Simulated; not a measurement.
# How settings change the result for AlP(100) slab, H on both faces (108 atoms), part 3 of 4

One fixed geometry of AlP(100) slab, H on both faces (108 atoms) is solved on a ladder of settings. A setting counts as converged where the r.m.s. difference of forces stays under 1 % of the r.m.s. force.

Kohn-Sham DFT, PBE, PAW (set soft_2), plane waves.

The cell: 36 Al, 36 P and 36 H. Caps of real hydrogen don't mimic the fractional bonds of a polar compound. Beside vacuum, support functions can miss their usual error bounds without a warning. Only the Γ point is sampled in the main run, in a cell whose shortest periodic width is 12 Å.

So far. Step 5 (Isolated slab (cell lengthened by the program)): Forces differ from the reference by 33 meV/Å r.m.s., 7.5 % of their size; the energy by +3.2 meV/atom. It took 54 s and 27 cycles; the reference's time can't be set against it, since the two runs asked for unlike analyses. Step 6 (K-mesh 2×2×1): Forces differ from the reference by 86 meV/Å r.m.s., 19 % of their size, far over a tolerance of 1 %; the energy by -38 meV/atom.

### 7. Dispersion D3(BJ)

Semilocal functionals miss long-range dispersion, so a term for it is added. Such a term doesn't depend on the density, so the levels stay.

This step: Kohn-Sham DFT, PBE+D3(BJ), PAW (set soft_2), plane waves.

Input file input.yaml:

```yaml
crystal:
  lattice:
    - [11.58877, 0.0, 0.0]
    - [0.0, 11.58877, 0.0]
    - [0.0, 0.0, 21.2923]
  atoms:
    [... the 108 atom lines of step 2 ...]
kpoints:
  mp_grid: { grid: [1, 1, 1] }
hamiltonian:
  xc: pbe
  dispersion: d3bj
scf:
  occupations: { method: gaussian, width: 0.05 }
output:
  forces: true
  populations: true
  dos:
    method: { smearing: { sigma: 0.1 } }
    de: 0.1
    projected:
      site_lists:
        Al: [Al]
        H: [H]
        P: [P]
        slab: [0, 1, 2, 3, 4, 5, 6, 7, 8, 9, 10, 11, 12, 13, 14, 15, 16, 17, 18, 19, 20, 21, 22, 23, 24, 25, 26, 27, 28, 29, 30, 31, 32, 33, 34, 35, 36, 37, 38, 39, 40, 41, 42, 43, 44, 45, 46, 47, 48, 49, 50, 51, 52, 53, 54, 55, 56, 57, 58, 59, 60, 61, 62, 63, 64, 65, 66, 67, 68, 69, 70, 71]
        hydrogen: [72, 73, 74, 75, 76, 77, 78, 79, 80, 81, 82, 83, 84, 85, 86, 87, 88, 89, 90, 91, 92, 93, 94, 95, 96, 97, 98, 99, 100, 101, 102, 103, 104, 105, 106, 107]
  eigenvalues: true
```

Run with:

```bash
> dft run input.yaml --threads 4 --pin off --max-ram 8192MiB --backend cpu --events-out ev --progress --plain --runs-dir out
```

Numbers of over 12 decimals in the logs are rounded to 6 here.

What it wrote:

```text
[...]
Crystal: 108 atoms, lattice volume = 2859.547 Å³
Basis set: ecut = 420 eV, 55887 PW (Γ), exchange–correlation on 160×160×288 points (8 copies of the dense FFT grid, shifted against one another)
Bands: 270, of which v1, the nominal top of the filled ones, is band 162 counted from 1 (161 counted from 0)
Symmetry: 1 space group operations
[...]
k-points: 1
[...]
SCF iter   1: F=—  HF=-47161.285359 eV  |F-HF|=—  |Δ(HF+E_count)|=         —  Δρ=8.52e-3  dr2=4.21e1  ethr=1.77e-3  ⟨swp⟩=8.0  Hψ=1552  notcnv=0  defer=63
[...]
SCF iter  29: F=—  HF=-47159.143994 eV  |F-HF|=—  |Δ(HF+E_count)|=   8.52e-7  Δρ=1.94e-6  dr2=2.09e-7  ethr=1.68e-10  ⟨swp⟩=2.0  Hψ=291  notcnv=0  defer=96
SCF iter  30: F=-47159.143994 eV  HF=-47159.143994 eV  |F-HF|=6.22e-9  |Δ(HF+E_count)|=   2.96e-8  Δρ=1.28e-6  dr2=7.16e-8  ethr=3.09e-11  ⟨swp⟩=19.0  Hψ=2407  notcnv=0
SCF 1 converged in 30 iterations: F = -47159.143994 eV  dr2 = 7.16e-8
[...]
SCF converged after 30 iterations
Free energy (F): -47159.143994 eV
[...]
Internal energy: -47159.012545 eV  (E = F + TS)
E sigma→0 (E₀):  -47159.078269 eV
Entropy (-TS):   -0.131450 eV (-1.217 meV/atom)
Fermi energy:    2.399829 eV
[...]
Σ components = -47159.143994   (vs F -47159.143994, Δ=0.00e0)
--- Forces (eV/Å), atoms counted from 1 ---
  atom   1  Al     0.38434026    -0.37059584     0.68144363
  atom   2  P     -0.64696867    -0.10618434     0.30167492
  atom   3  Al    -0.37969360    -0.10033994     0.31623302
  atom   4  P     -0.21750260    -0.09660131    -0.39285667
[...]
atom 108  H     -0.03830560    -0.01609821     0.37553134
  max |Σ_I F_I| component: 3.39e-4 eV/Å
--- Band table (eV) ---
[...]
--- Löwdin populations: 108 sites ---
  site symbol       q [e]
     0     Al      2.6695
     1      P      4.9263
     2     Al      2.6019
[...]
107      H      1.1236
  spilling = 0.010932 (of n_electrons = 324.000000)
```

It took 23 s on 4 threads of Intel Xeon 6975P-C (Granite Rapids), shared host; peak memory 2.7 GiB.

Forces differ from the reference by 27 meV/Å r.m.s., 6.1 % of their size.

### 8. Support functions high

The cell is solved in localised support functions.

This step: Kohn-Sham DFT, PBE, PAW (set soft_2), localised support functions (high).

input.yaml, as its differences from that of step 7:

```diff
@@ -11,5 +11,7 @@
   xc: pbe
-  dispersion: d3bj
 scf:
   occupations: { method: gaussian, width: 0.05 }
+  eigensolver: { kind: { support_functions: { accuracy: high } } }
+  mixing: { beta: 0.2 }
+  max_iter: 150
 output:
@@ -18,3 +20,3 @@
   dos:
-    method: { smearing: { sigma: 0.1 } }
+    method: { smearing: { sigma: 0.08 } }
     de: 0.1
@@ -27,2 +29 @@
         hydrogen: [72, 73, 74, 75, 76, 77, 78, 79, 80, 81, 82, 83, 84, 85, 86, 87, 88, 89, 90, 91, 92, 93, 94, 95, 96, 97, 98, 99, 100, 101, 102, 103, 104, 105, 106, 107]
-  eigenvalues: true
```

What it wrote:

```text
Warning: scf.eigensolver.kind.support_functions: disabling space-group detection — the functions' gradient is summed over unrotated k-points, so no spatial operation reduces the k-mesh or symmetrises the density; time reversal is kept, so that k and −k are solved as one point where they differ and the mesh holds both, and exact exchange and, on two spinor components, a DFT+U term hold to it where the run has them: [...]
settings of this run that can trade accuracy for cost: scf.eigensolver.kind.support_functions [...]
[...]
Crystal: 108 atoms, lattice volume = 2859.547 Å³
Basis set: ecut = 420 eV, 55887 PW (Γ), exchange–correlation on 180×180×300 points (8 copies of the dense FFT grid, shifted against one another)
Bands: 195, of which v1, the nominal top of the filled ones, is band 162 counted from 1 (161 counted from 0)
Symmetry: 1 space group operations
k-points: 1
[...]
SCF iter   1: F=—  HF=-47131.743422 eV  |F-HF|=—  |Δ(HF+E_count)|=         —  Δρ=4.21e-2  dr2=1.15e2  ethr=1.00e-1
[...]
SCF iter  36: F=—  HF=-47105.263451 eV  |F-HF|=—  |Δ(HF+E_count)|=    3.44e1  Δρ=1.07e-2  dr2=8.68e0  ethr=1.73e-6
[...]
iteration 36: the SCF's residuals had fallen too slowly under its mixing. It goes on by minimising its free energy, and can end on another state than longer mixing would; under `scf.algorithm: density_mixing` no SCF does so, but by `scf.convergence.dm_fallback`
SCF iter  37: F=—  HF=-47142.823681 eV  |F-HF|=—  |Δ(HF+E_count)|=    3.76e1  Δρ=1.55e-2  dr2=4.13e1  ethr=1.73e-6
SCF iter  38: F=—  HF=-47139.520430 eV  |F-HF|=—  |Δ(HF+E_count)|=    3.30e0  Δρ=5.02e-3  dr2=4.04e0  ethr=1.73e-6
[...]
SCF iter  61: F=-47139.480549 eV  HF=-47139.480549 eV  |F-HF|=7.06e-10  |Δ(HF+E_count)|=   1.59e-5  Δρ=6.21e-8  dr2=7.60e-10  ethr=1.00e-12
SCF iter  62: F=-47139.480563 eV  HF=-47139.480563 eV  |F-HF|=2.51e-8  |Δ(HF+E_count)|=   1.41e-5  Δρ=2.94e-7  dr2=2.62e-8  ethr=1.00e-12
SCF 1 converged in 62 iterations: F = -47139.480946 eV  dr2 = 2.62e-8
[...]
output.dos: on the support functions the solved levels are converged up to 0.759 eV from the Fermi level, so that the curves end at 0.243 eV, below the run's highest bands: a larger scf.n_extra_bands or scf.max_iter (beside forces or a stress its default or more) can extend them
SCF converged after 62 iterations
Free energy (F): -47139.480946 eV
[...]
Internal energy: -47139.349501 eV  (E = F + TS)
E sigma→0 (E₀):  -47139.415224 eV
Entropy (-TS):   -0.131445 eV (-1.217 meV/atom)
Fermi energy:    2.399345 eV
[...]
Σ components = -47139.480946   (vs F -47139.480946, Δ=0.00e0)
--- Forces (eV/Å), atoms counted from 1 ---
  atom   1  Al     0.38425998    -0.37030307     0.63243330
  atom   2  P     -0.64718516    -0.10719482     0.19686619
  atom   3  Al    -0.37947751    -0.10054811     0.30908185
  atom   4  P     -0.21765117    -0.09648267    -0.41953011
[...]
atom 108  H     -0.03476082    -0.01627731     0.39700614
  max |Σ_I F_I| component: 6.98e-4 eV/Å
--- Band table (eV) ---
[...]
guard bands above this table: 25 of the run's 195 bands (output.publish_guard_bands: true publishes all)
--- Löwdin populations: 108 sites ---
  site symbol       q [e]
     0     Al      2.6694
     1      P      4.9262
     2     Al      2.6018
[...]
107      H      1.1237
  spilling = 0.010938 (of n_electrons = 324.000000)
[...]
```

Wall time 11 min (4 threads); peak memory 7.3 GiB; 42 min of CPU time.

The program notes that the band table was not solved further than the SCF left it, no search for missed states was made and it switched symmetry off.

Keys that differ from the reference: support_functions.accuracy = "high", scf.max_iter = 150 and scf.mixing.beta = 0.2.

Forces differ from the reference by 1.3 meV/Å r.m.s., 0.30 % of their size, within a tolerance of 1 %; the energy by -1.2 meV/atom.

### 9. Cutoff 600 eV

A higher cutoff tests whether the basis of the reference is converged. It goes from 420 to 600 eV.

This step: Kohn-Sham DFT, PBE, PAW (set soft_2), plane waves.

input.yaml, as its differences from that of step 8:

```diff
@@ -13,5 +13,2 @@
   occupations: { method: gaussian, width: 0.05 }
-  eigensolver: { kind: { support_functions: { accuracy: high } } }
-  mixing: { beta: 0.2 }
-  max_iter: 150
 output:
@@ -29 +26,4 @@
         hydrogen: [72, 73, 74, 75, 76, 77, 78, 79, 80, 81, 82, 83, 84, 85, 86, 87, 88, 89, 90, 91, 92, 93, 94, 95, 96, 97, 98, 99, 100, 101, 102, 103, 104, 105, 106, 107]
+  eigenvalues: true
+basis:
+  ecutwfc: "600 eV"
```

What it wrote:

```text
[...]
Crystal: 108 atoms, lattice volume = 2859.547 Å³
Basis set: ecut = 600 eV, 95577 PW (Γ), exchange–correlation on 192×192×360 points (8 copies of the dense FFT grid, shifted against one another)
Bands: 270, of which v1, the nominal top of the filled ones, is band 162 counted from 1 (161 counted from 0)
Symmetry: 1 space group operations
[...]
k-points: 1
[...]
SCF iter   1: F=—  HF=-47141.598407 eV  |F-HF|=—  |Δ(HF+E_count)|=         —  Δρ=8.57e-3  dr2=4.21e1  ethr=1.77e-3  ⟨swp⟩=8.0  Hψ=1552  notcnv=0  defer=64
[...]
SCF iter  29: F=—  HF=-47139.455025 eV  |F-HF|=—  |Δ(HF+E_count)|=   1.00e-7  Δρ=1.89e-6  dr2=1.54e-7  ethr=1.28e-10  ⟨swp⟩=2.0  Hψ=289  notcnv=0  defer=96
SCF iter  30: F=-47139.455025 eV  HF=-47139.455025 eV  |F-HF|=1.53e-8  |Δ(HF+E_count)|=   4.66e-8  Δρ=8.22e-7  dr2=3.96e-8  ethr=3.09e-11  ⟨swp⟩=21.0  Hψ=2302  notcnv=0
SCF 1 converged in 30 iterations: F = -47139.455025 eV  dr2 = 3.96e-8
[...]
SCF converged after 30 iterations
Free energy (F): -47139.455025 eV
[...]
Internal energy: -47139.323567 eV  (E = F + TS)
E sigma→0 (E₀):  -47139.389296 eV
Entropy (-TS):   -0.131458 eV (-1.217 meV/atom)
Fermi energy:    2.399482 eV
[...]
Σ components = -47139.455025   (vs F -47139.455025, Δ=0.00e0)
--- Forces (eV/Å), atoms counted from 1 ---
  atom   1  Al     0.38424482    -0.37023211     0.63248065
  atom   2  P     -0.64723214    -0.10715866     0.19795492
  atom   3  Al    -0.37946097    -0.10053344     0.30906655
  atom   4  P     -0.21764581    -0.09648980    -0.41956607
[...]
atom 108  H     -0.03510622    -0.01627208     0.39735487
  max |Σ_I F_I| component: 1.25e-4 eV/Å
--- Band table (eV) ---
[...]
--- Löwdin populations: 108 sites ---
  site symbol       q [e]
     0     Al      2.6694
     1      P      4.9262
     2     Al      2.6018
[...]
107      H      1.1237
  spilling = 0.010934 (of n_electrons = 324.000000)
```

It took 38 s on 4 threads; peak memory 4.3 GiB; 2.4 min of CPU time.

Forces differ from the reference by 1.1 meV/Å r.m.s., 0.24 % of their size, well within a tolerance of 1 %; the energy by -0.97 meV/atom. It took 38 s and 30 cycles; the reference's time can't be set against it, since the two runs asked for unlike analyses.

### 10. A run with a doubtful setting

The input is spoilt on purpose; the run shows how that looks.

input.yaml, the sections that differ from step 9:

```yaml
kpoints:
  mp_grid: { grid: [0, 1, 1] }
scf:
  occupations: { method: gaussian, width: 0.05 }
  max_iter: 50
output:
  forces: true
# crystal, hamiltonian: as in step 9
# basis: removed
```

What it wrote:

```text
Error: invalid value for `kpoints.mp_grid.grid`: each dimension must be in 1..=255
```

Elapsed: 0.04 s, on 4 threads; peak memory 0.09 GiB.

The run ended with an error.

The program's message: “Error: invalid value for `kpoints.mp_grid.grid`: each dimension must be in 1..=255”

The fault in the input: a zero in the k-mesh (kpoints.mp_grid.grid = [0, 1, 1]). The fix is to set kpoints.mp_grid.grid back to [1, 1, 1].

### 11. The ladder side by side

Each row is set against the plane-wave reference (Kohn-Sham DFT, PBE, PAW (set soft_2), plane waves; r.m.s. force component 0.446 eV/Å). Energies are set beside the reference only for runs with its functional, potentials and electron count. Times are for 4 threads of Intel Xeon 6975P-C (Granite Rapids), shared host. The reference's time includes ELF and grids, which some other runs skip.

```
                                           run  Δ force, r.m.s. (meV/Å)  share of r.m.s. force (%)  Δ energy (meV/atom)  cycles    time  host memory (GiB)
                                     reference                        -                          -                    -      30    23 s                2.7
                                 cutoff 300 eV                     17.8                       4.00                 31.2      29    15 s                1.8
                                spin polarised                     30.5                       6.83                -3.03      44    58 s                4.4
isolated slab (cell lengthened by the program)                     33.3                       7.46                 3.24      27    54 s                5.4
                                  k-mesh 2×2×1                     86.3                       19.3                -38.3      16    71 s                5.7
                             dispersion D3(BJ)                     27.4                       6.13                    -      30    23 s                2.7
                        support functions high                     1.35                      0.301                -1.21      62  11 min                7.3
                                 cutoff 600 eV                     1.07                       0.24               -0.972      30    38 s                4.3
```

[end of part 3 of 4]

[Logs are printed without paths, hosts, clocks, repeated set-up lines and the standing remarks that a program may print on its own settings, such as how far it seeks lower states.]

[Hosts, paths, dates, database ids (printed as entryN), source tags and the programs' standing remarks are cut or masked in the printed files.]
